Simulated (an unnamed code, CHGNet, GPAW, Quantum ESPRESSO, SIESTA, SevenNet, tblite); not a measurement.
## SIESTA on generalised stacking fault on (111) (glide set) of a GaP-AlP solid solution (72 atoms): settings against a plane-wave reference

Aim: run generalised stacking fault on (111) (glide set) of a GaP-AlP solid solution (72 atoms) in SIESTA and see how near its forces come to a plane-wave reference.

Program: SIESTA 5.4.2. Level of theory: the method is named at each step. Results are calculated unless marked as measured.

## (1) The starting structure

The cell holds 72 atoms: 18 Al, 36 P and 18 Ga. Its edges and angles: a = 6.683 Å, b = 11.576 Å, c = 19.233 Å, α = 90.0°, β = 83.3°, γ = 90.0°. Zinc-blende GaP lattice (a = 5.4569 Å, the value set for the mixture), cell with z along [111], 1 x 3 x 2 periods; the third cell vector is tilted by 0.333 of 1/2[11-2] and lengthened by 0.2 Å, so the cell holds one fault (glide set); displaced by a Gaussian of 0.01 Å; 18 of 36 Ga sites given to Al at random (lattice constant by Vegard's rule between GaP and AlP). Then every atom was moved at random, 0.02 Å r.m.s. a Cartesian component. The structure's axis is c.

The yardstick, on the same geometry:

| Property | Result |
| --- | --- |
| method | Kohn-Sham DFT, PBE, PAW, plane waves (unnamed code); cutoff 420 eV, Γ point, fermi-dirac smearing of 0.05 eV; PAW set soft_2 |
| r.m.s. force component | 0.4057 eV/Å |
| longest force | 1.624 eV/Å |
| pressure | 1.212 GPa |
| gap (highest filled to lowest empty level) | 1.328 eV |
| SCF cycles | 9 |
| time | 21 s on 4 threads of Arm Neoverse V1, shared host |
| CPU time | 76 s |

## (2) PBE, DZP, shift 0.01 Ry, mesh 300 Ry

Method: Kohn-Sham DFT, PBE, PseudoDojo 0.4.1 norm-conserving pseudopotentials (converted to PSML), numerical atomic orbitals (DZP), diagonalisation.

The .psml files are PseudoDojo norm-conserving potentials that we converted to this format, checked against plane waves on the same files for H, C, O, Si, Ge and Ca alone.

The input, input.fdf:

```
SystemLabel cell
NumberOfAtoms 72
NumberOfSpecies 3
%block ChemicalSpeciesLabel
  1 13 Al
  2 15 P
  3 31 Ga
%endblock ChemicalSpeciesLabel
LatticeConstant 1.0 Ang
%block LatticeVectors
  6.68331 0.00000 0.00000
  0.00000 11.57583 0.00000
  2.22775 0.00000 19.10326
%endblock LatticeVectors
PAO.BasisSize DZP
PAO.EnergyShift 0.01 Ry
XC.Functional GGA
XC.Authors PBE
MeshCutoff 300 Ry
%block kgrid_Monkhorst_Pack
  1 0 0 0.0
  0 1 0 0.0
  0 0 1 0.0
%endblock kgrid_Monkhorst_Pack
SolutionMethod diagon
OccupationFunction FD
ElectronicTemperature 580 K
SCF.Mixer.Method Pulay
SCF.Mixer.Weight 0.05
SCF.Mixer.History 8
SCF.Mix Hamiltonian
MaxSCFIterations 300
SCF.DM.Tolerance 1e-04
SCF.H.Tolerance 1.0e-3 eV
WriteForces T
Write.HirshfeldPop T
Write.VoronoiPop T
Write.DM F
Write.H F
XML.Write F
AtomicCoordinatesFormat Fractional
%block AtomicCoordinatesAndAtomicSpecies
  0.49145 0.16431 0.02009 1
  0.45675 0.16787 0.14487 2
  0.76548 0.16572 0.18579 3
  0.72817 0.16438 0.30691 2
  0.99579 0.00043 0.01995 3
  0.94437 0.99960 0.14477 2
  0.27050 0.00024 0.18607 1
  0.22436 0.99906 0.30921 2
  0.54591 0.00040 0.35110 3
  0.51132 0.99844 0.47452 2
  0.49556 0.50265 0.02129 1
  0.44892 0.50098 0.14394 2
  0.77544 0.49883 0.18639 3
  0.73017 0.49997 0.31019 2
  0.99495 0.33232 0.02018 1
  0.94915 0.32897 0.14462 2
  0.26976 0.33286 0.18769 3
  0.22364 0.33356 0.31047 2
  0.54346 0.33627 0.34954 1
  0.51599 0.33370 0.47320 2
  0.04920 0.16667 0.34803 3
  0.00771 0.16708 0.47246 2
  0.32546 0.16784 0.51535 3
  0.29027 0.16604 0.63842 2
  0.60802 0.16628 0.68052 1
  0.56268 0.16755 0.80403 2
  0.82523 0.99780 0.51547 3
  0.78441 0.99855 0.63983 2
  0.10731 0.00241 0.68073 1
  0.06687 0.99821 0.80375 2
  0.38597 0.99916 0.84534 3
  0.33875 0.99826 0.96968 2
  0.49612 0.83286 0.02173 3
  0.45351 0.83210 0.14320 2
  0.77622 0.83619 0.18564 1
  0.73150 0.83277 0.31001 2
  0.99359 0.66856 0.02148 3
  0.95220 0.66660 0.14428 2
  0.27460 0.66644 0.18426 1
  0.23277 0.66659 0.30945 2
  0.55564 0.66561 0.34968 1
  0.50800 0.66851 0.47527 2
  0.05172 0.50088 0.34986 3
  0.00737 0.50102 0.47632 2
  0.32738 0.50039 0.51602 1
  0.28506 0.49965 0.63988 2
  0.61290 0.49783 0.67995 1
  0.56115 0.49884 0.80319 2
  0.82269 0.33321 0.51411 1
  0.79116 0.33219 0.64286 2
  0.10338 0.33646 0.67955 1
  0.06264 0.32963 0.80634 2
  0.38460 0.33071 0.84673 3
  0.34636 0.33032 0.96887 2
  0.88445 0.16588 0.84544 1
  0.84635 0.16694 0.96931 2
[... 12 atom lines left out ...]
  0.88830 0.49849 0.84571 3
  0.84075 0.49911 0.97337 2
  0.88682 0.83091 0.84356 1
  0.84487 0.83067 0.96998 2
%endblock AtomicCoordinatesAndAtomicSpecies
```

The run is started by

```console
$ OMP_NUM_THREADS=1 mpirun -np 2 siesta < input.fdf > output.txt
```

What it wrote:

```text
Version         : 5.4.2
reinit: System Name:
reinit: System Label: cell
initatom: Reading input for the pseudopotentials and atomic orbitals ----------
Species number:   1 Atomic number:   13 Label: Al
Species number:   2 Atomic number:   15 Label: P
Species number:   3 Atomic number:   31 Label: Ga
Ground state valence configuration (from tables):   3s02  3p01  3d00  4f00
Ground state valence configuration (from tables):   3s02  3p03  3d00  4f00
Ground state valence configuration (from tables):   4s02  4p01  4d00  4f00
---- Processing specs for species: Al
GGA--PBE XC_GGA_X_PBE--XC_GGA_C_PBE pb
---- Processing specs for species: P
GGA--PBE XC_GGA_X_PBE--XC_GGA_C_PBE pb
---- Processing specs for species: Ga
GGA--PBE XC_GGA_X_PBE--XC_GGA_C_PBE pb
Semicore shell(s) with 10 electrons included in the valence for Ga
Semicore shell(s): 3d
Fallback to non-perturbative polarization scheme for Ga
Please see the manual if this is not desired in principle
Al pseudopotential only contains V_ls up to l=2 -- lmxkb reset.
P pseudopotential only contains V_ls up to l=2 -- lmxkb reset.
Ga pseudopotential only contains V_ls up to l=2 -- lmxkb reset.
Using PAO.SplitTailNorm
%block ChemicalSpeciesLabel
    1   13 Al                      # Species index, atomic number, species label
    2   15 P                       # Species index, atomic number, species label
    3   31 Ga                      # Species index, atomic number, species label
%endblock ChemicalSpeciesLabel
%block PAO.Basis                 # Define Basis set
Al                    2                    # Species label, number of l-shells
 n=3   0   2                         # n, l, Nzeta
   6.130      4.449
   1.000      1.000
 n=3   1   2 P   1                   # n, l, Nzeta, Polarization, NzetaPol
   7.969      5.883
[...]
P                     2                    # Species label, number of l-shells
 n=3   0   2                         # n, l, Nzeta
[...]
n=3   1   2 P   1                   # n, l, Nzeta, Polarization, NzetaPol
[...]
Ga                    4                    # Species label, number of l-shells
 n=4   0   2                         # n, l, Nzeta
[...]
n=4   1   2                         # n, l, Nzeta
   7.969      5.866
   1.000      1.000
 n=3   2   1                         # n, l, Nzeta
   3.094
   1.000
 n=4   2   1                         # n, l, Nzeta
   7.969
   1.000
%endblock PAO.Basis
coor:   Atomic-coordinates input format  =     Fractional
siesta: System type = bulk
initatomlists: Number of atoms, orbitals, and projectors:     72  1026  1296
siesta: ******************** Simulation parameters ****************************
Total number of electrons:   468.000000
Total ionic charge:   468.000000
 Kpoints in:            1 . Kpoints trimmed:            1
siesta: k-grid: Number of k-points = 1
siesta: k-points from Monkhorst-Pack grid
siesta: k-cutoff (effective) =     3.342 Ang
siesta: k-point supercell and displacements
siesta: k-grid:     1     0     0      0.000
siesta: k-grid:     0     1     0      0.000
siesta: k-grid:     0     0     1      0.000
                     ====================================
                        Single-point calculation
                     ====================================
outcell: Unit cell vectors (Ang):
        6.683310    0.000000    0.000000
        0.000000   11.575830    0.000000
        2.227750    0.000000   19.103260
outcell: Cell vector modules (Ang)   :    6.683310   11.575830   19.232717
outcell: Cell angles (23,13,12) (deg):     90.0000     83.3484     90.0000
outcell: Cell volume (Ang**3)        :   1477.9210
Gamma-point calculation with interaction between periodic images
Gamma-point calculation with interaction between periodic images
Some features might not work optimally:
Some features might not work optimally:
e.g. DM initialization from atomic data
e.g. DM initialization from atomic data
new_DM -- step:     1
Initializing Density Matrix...
Attempting to read DM from file... Failed...
DM filled with atomic data:
InitMesh: MESH = 72 x 128 x 200 = 1843200
InitMesh: Mesh cutoff (required, used) =   300.000   302.933 Ry
stepf: Fermi-Dirac step function
        iscf     Eharris(eV)        E_KS(eV)     FreeEng(eV)     dDmax    Ef(eV) dHmax(eV)
   scf:    1   -45347.227517   -45373.254868   -45373.254868  1.750277 -4.090173  6.416952
   scf:    2   -45378.138648   -45375.758750   -45375.758750  0.009207 -4.053368  5.451174
   scf:    3   -45386.283277   -45381.716501   -45381.716503  0.034004 -3.941856  3.236791
[...]
scf:   17   -45384.279337   -45384.279334   -45384.279343  0.000146 -3.825797  0.001142
   scf:   18   -45384.279334   -45384.279334   -45384.279343  0.000008 -3.825778  0.000957
SCF Convergence by DM+H criterion
max |DM_out - DM_in|         :     0.0000079205
max |H_out - H_in|      (eV) :     0.0009566748
SCF cycle converged after 18 iterations
Using DM_out to compute the final energy and forces
siesta: E_KS(eV) =           -45384.2793
siesta: E_KS - E_eggbox =    -45384.2793
siesta: Atomic forces (eV/Ang):
     1    0.360160    0.042871   -1.074684
     2   -0.632691   -0.309446   -0.379419
     3    0.150989   -0.128448    0.094661
[...]
71   -0.228129    0.010882    0.482770
    72   -0.290722    0.362736    0.463318
----------------------------------------
   Tot    0.002582    0.005401    0.013826
----------------------------------------
   Max    1.616224
   Res    0.417319    sqrt( Sum f_i^2 / 3N )
----------------------------------------
   Max    1.616224    constrained
Stress tensor Voigt[x,y,z,yz,xz,xy] (kbar):       32.37      -63.48       -6.34        0.82        2.96        0.02
(Free)E + p*V (eV/cell)   -45372.7627
Target enthalpy (eV/cell)   -45384.2793
siesta: Program's energy decomposition (eV):
siesta: Ebs     =     -6233.510904
siesta: Eions   =     56171.092451
siesta: Ena     =      7224.209507
siesta: Ekin    =     33632.249510
siesta: Enl     =    -17489.862131
siesta: DEna    =       217.338414
siesta: DUscf   =        14.047836
siesta: Ex      =    -11987.273356
siesta: Ec      =      -823.896664
siesta: Exc     =    -12811.170020
siesta: Eharris =    -45384.279334
siesta: Etot    =    -45384.279334
siesta: FreeEng =    -45384.279343
siesta: Final energy (eV):
siesta:  Band Struct. =   -6233.510904
siesta:       Kinetic =   33632.249510
siesta:       Hartree =   16670.023229
siesta:         Exch. =  -11987.273356
siesta:         Corr. =    -823.896664
siesta:   Exch.-corr. =  -12811.170020
siesta:  Ion-electron =  -63866.197398
siesta:       Ion-ion =  -19009.184655
siesta:         Total =  -45384.279334
siesta:         Fermi =      -3.825778
siesta: Stress tensor (static) (eV/Ang**3):
siesta:     0.020203    0.000014    0.001849
siesta:     0.000014   -0.039623    0.000510
siesta:     0.001849    0.000510   -0.003957
siesta: Cell volume =       1477.921043 Ang**3
siesta: Pressure (static):
siesta:                Solid            Molecule  Units
siesta:           0.00008487         -0.00022638  Ry/Bohr**3
siesta:           0.00779247         -0.02078537  eV/Ang**3
siesta:          12.48491456        -33.30183647  kBar
    Orbital volume contribution        =          61.501492 eV
    (Free)E + p_basis*V_orbitals       =      -45322.777851 eV
    (Free)Eharris+ p_basis*V_orbitals  =      -45322.777851 eV
Hirshfeld Atomic Populations:
Atom #   charge [q] valence [e]  Species
     1     0.133576    2.866424  Al
     2    -0.154557    5.154557  P
     3     0.180443   12.819557  Ga
     4    -0.163445    5.163445  P
     5     0.171666   12.828334  Ga
     6    -0.156631    5.156631  P
     7     0.139641    2.860359  Al
[...]
9     0.183288   12.816712  Ga
[...]
11     0.130292    2.869708  Al
[...]
--------------------
 Total     0.000025
Voronoi Atomic Populations:
Atom #   charge [q] valence [e]  Species
[...]
59     0.190373    2.809627  Al
[...]
67     0.203871   12.796129  Ga
[...]
69     0.214122   12.785878  Ga
    70    -0.214766    5.214766  P
    71     0.194745    2.805255  Al
    72    -0.201447    5.201447  P
--------------------
 Total     0.000025
```

Hardware: 2 MPI ranks of Arm Neoverse V1, shared host.

Banners, paths, timers and routine set-up lines are dropped from the logs unmarked, and long logs keep their key lines alone; longer cuts are marked.

Numbers from this run, and their distance from the reference:

```
r.m.s. force component                           : 0.4173 eV/Å
r.m.s. difference of force components            : 27.74 meV/Å
longest difference of force vectors              : 105.3 meV/Å
force difference over r.m.s. force               : 6.838 %
slope of forces against the reference's          : 1.027
correlation of force components                  : 0.9981
gap (highest filled to lowest empty level) : 1.278 eV
gap difference                                   : -0.0493 eV
pressure                                         : 1.248 GPa
pressure difference                              : 0.0364 GPa
```

Length of the force difference by element (eV/Å):

| element | atoms | mean | most |
| --- | --- | --- | --- |
| Al | 18 | 0.033 | 0.049 |
| Ga | 18 | 0.031 | 0.049 |
| P | 36 | 0.057 | 0.11 |

Levels nearest the highest filled one (eV from it): -1.13, -1.06, -1.03, -0.99, -0.95, -0.74, -0.69, -0.62, -0.57, -0.44, -0.06, 0.00, 1.28, 1.56, 1.66, 1.71, 1.78, 1.91, 1.96, 2.00, 2.09, 2.13, 2.20, 2.27.

Local excerpt of 9 atoms (numbers count through the whole input) about Al49, picked at random; x, y, z are measured from there.

| atom | x | y | z | distance (Å) | bonds | Hirshfeld charge (e) | Fx | Fy | Fz (eV/Å) |
| --- | --- | --- | --- | --- | --- | --- | --- | --- | --- |
| Al49 | 0.00 | 0.00 | 0.00 | 0.00 | 4 | 0.14 | 0.65 | -0.02 | 0.68 |
| P20 | -2.14 | 0.01 | -0.78 | 2.28 | 4 | -0.16 | -0.76 | 0.19 | -0.16 |
| P44 | 1.15 | 1.94 | -0.72 | 2.37 | 4 | -0.16 | 0.23 | -0.38 | -0.49 |
| P22 | 1.14 | -1.92 | -0.80 | 2.37 | 4 | -0.16 | 0.07 | -0.01 | 0.01 |
| P50 | 0.08 | -0.01 | 2.46 | 2.46 | 4 | -0.15 | -0.44 | -0.18 | -1.07 |
| Al45 | -3.31 | 1.94 | 0.04 | 3.83 | 4 | 0.14 | 0.04 | -0.10 | 0.03 |
| Ga23 | -3.32 | -1.91 | 0.02 | 3.83 | 4 | 0.18 | 0.01 | -0.18 | -0.13 |
| Al47 | -1.03 | 1.91 | 3.17 | 3.84 | 4 | 0.14 | -0.68 | 0.13 | 0.25 |
| Ga63 | 0.02 | 3.85 | 0.04 | 3.85 | 4 | 0.19 | -0.07 | 0.26 | 0.25 |

Forces lie 6.8 % from the reference's.

## (3) PBE, DZP, shift 0.02 Ry, mesh 300 Ry

Method: Kohn-Sham DFT, PBE, PseudoDojo 0.4.1 norm-conserving pseudopotentials (converted to PSML), numerical atomic orbitals (DZP), diagonalisation.

input.fdf, as its differences from that of step 2:

```diff
@@ -15,3 +15,3 @@
 PAO.BasisSize DZP
-PAO.EnergyShift 0.01 Ry
+PAO.EnergyShift 0.02 Ry
 XC.Functional GGA
```

What it wrote:

```text
Version         : 5.4.2
reinit: System Name:
reinit: System Label: cell
initatom: Reading input for the pseudopotentials and atomic orbitals ----------
Species number:   1 Atomic number:   13 Label: Al
Species number:   2 Atomic number:   15 Label: P
Species number:   3 Atomic number:   31 Label: Ga
Ground state valence configuration (from tables):   3s02  3p01  3d00  4f00
Ground state valence configuration (from tables):   3s02  3p03  3d00  4f00
Ground state valence configuration (from tables):   4s02  4p01  4d00  4f00
---- Processing specs for species: Al
GGA--PBE XC_GGA_X_PBE--XC_GGA_C_PBE pb
---- Processing specs for species: P
GGA--PBE XC_GGA_X_PBE--XC_GGA_C_PBE pb
---- Processing specs for species: Ga
GGA--PBE XC_GGA_X_PBE--XC_GGA_C_PBE pb
[... lines left out ...]
Total number of electrons:   468.000000
[... lines left out ...]
stepf: Fermi-Dirac step function
        iscf     Eharris(eV)        E_KS(eV)     FreeEng(eV)     dDmax    Ef(eV) dHmax(eV)
[... lines left out ...]
SCF Convergence by DM+H criterion
[... lines left out ...]
SCF cycle converged after 17 iterations
[... lines left out ...]
   Max    1.608766
[... lines left out ...]
   Max    1.608766    constrained
Stress tensor Voigt[x,y,z,yz,xz,xy] (kbar):       35.52      -61.97       -1.37        0.90        2.72        0.05
[... lines left out ...]
siesta: Etot    =    -45365.983345
siesta: FreeEng =    -45365.983353
siesta: Final energy (eV):
siesta:  Band Struct. =   -5828.088641
siesta:       Kinetic =   33795.154252
siesta:       Hartree =   16741.027002
siesta:         Exch. =  -12003.892090
siesta:         Corr. =    -824.251656
siesta:   Exch.-corr. =  -12828.143746
siesta:  Ion-electron =  -63746.378525
siesta:       Ion-ion =  -19327.642329
siesta:         Total =  -45365.983345
siesta:         Fermi =      -3.127208
siesta: Stress tensor (static) (eV/Ang**3):
siesta:     0.022169    0.000030    0.001699
siesta:     0.000030   -0.038678    0.000559
siesta:     0.001699    0.000559   -0.000854
siesta: Cell volume =       1477.921043 Ang**3
siesta: Pressure (static):
siesta:                Solid            Molecule  Units
siesta:           0.00006303         -0.00025143  Ry/Bohr**3
siesta:           0.00578728         -0.02308518  eV/Ang**3
siesta:           9.27223868        -36.98652828  kBar
    Orbital volume contribution        =          46.049132 eV
    (Free)E + p_basis*V_orbitals       =      -45319.934221 eV
    (Free)Eharris+ p_basis*V_orbitals  =      -45319.934223 eV
Hirshfeld Atomic Populations:
Atom #   charge [q] valence [e]  Species
     1     0.101956    2.898044  Al
     2    -0.131644    5.131644  P
     3     0.169161   12.830839  Ga
     4    -0.147169    5.147169  P
     5     0.158667   12.841333  Ga
     6    -0.133252    5.133252  P
     7     0.106804    2.893196  Al
[...]
9     0.169950   12.830050  Ga
[...]
11     0.098988    2.901012  Al
[...]
--------------------
 Total     0.000014
Voronoi Atomic Populations:
Atom #   charge [q] valence [e]  Species
[...]
59     0.159812    2.840188  Al
[...]
67     0.190882   12.809118  Ga
[...]
69     0.199459   12.800541  Ga
    70    -0.194719    5.194719  P
    71     0.167604    2.832396  Al
    72    -0.186541    5.186541  P
--------------------
 Total     0.000016
```

Numbers from this run, and their distance from the reference:

* r.m.s. force component: 0.4109 eV/Å
* r.m.s. difference of force components: 32.64 meV/Å
* longest difference of force vectors: 107.1 meV/Å
* force difference over r.m.s. force: 8.045 %
* slope of forces against the reference's: 1.01
* correlation of force components: 0.9969
* gap (highest filled to lowest empty level): 1.291 eV
* gap difference: -0.0364 eV
* pressure: 0.9273 GPa
* pressure difference: -0.2848 GPa

Against the first run (6.8 %), the force difference from the reference is 8.0 %.

(Part 1 of 2 ends here.)

[Also dropped from logs without a mark: logging warnings of Python, and SIESTA's first energy breakdown and zero terms.]

[Logs are printed without paths, hosts, clocks, repeated set-up lines and the standing remarks that a program may print on its own settings, such as how far it seeks lower states.]

[Hosts, paths, dates, database ids (printed as entryN), source tags and the programs' standing remarks are cut or masked in the printed files.]

[This study's Quantum ESPRESSO runs used version 7.5.]
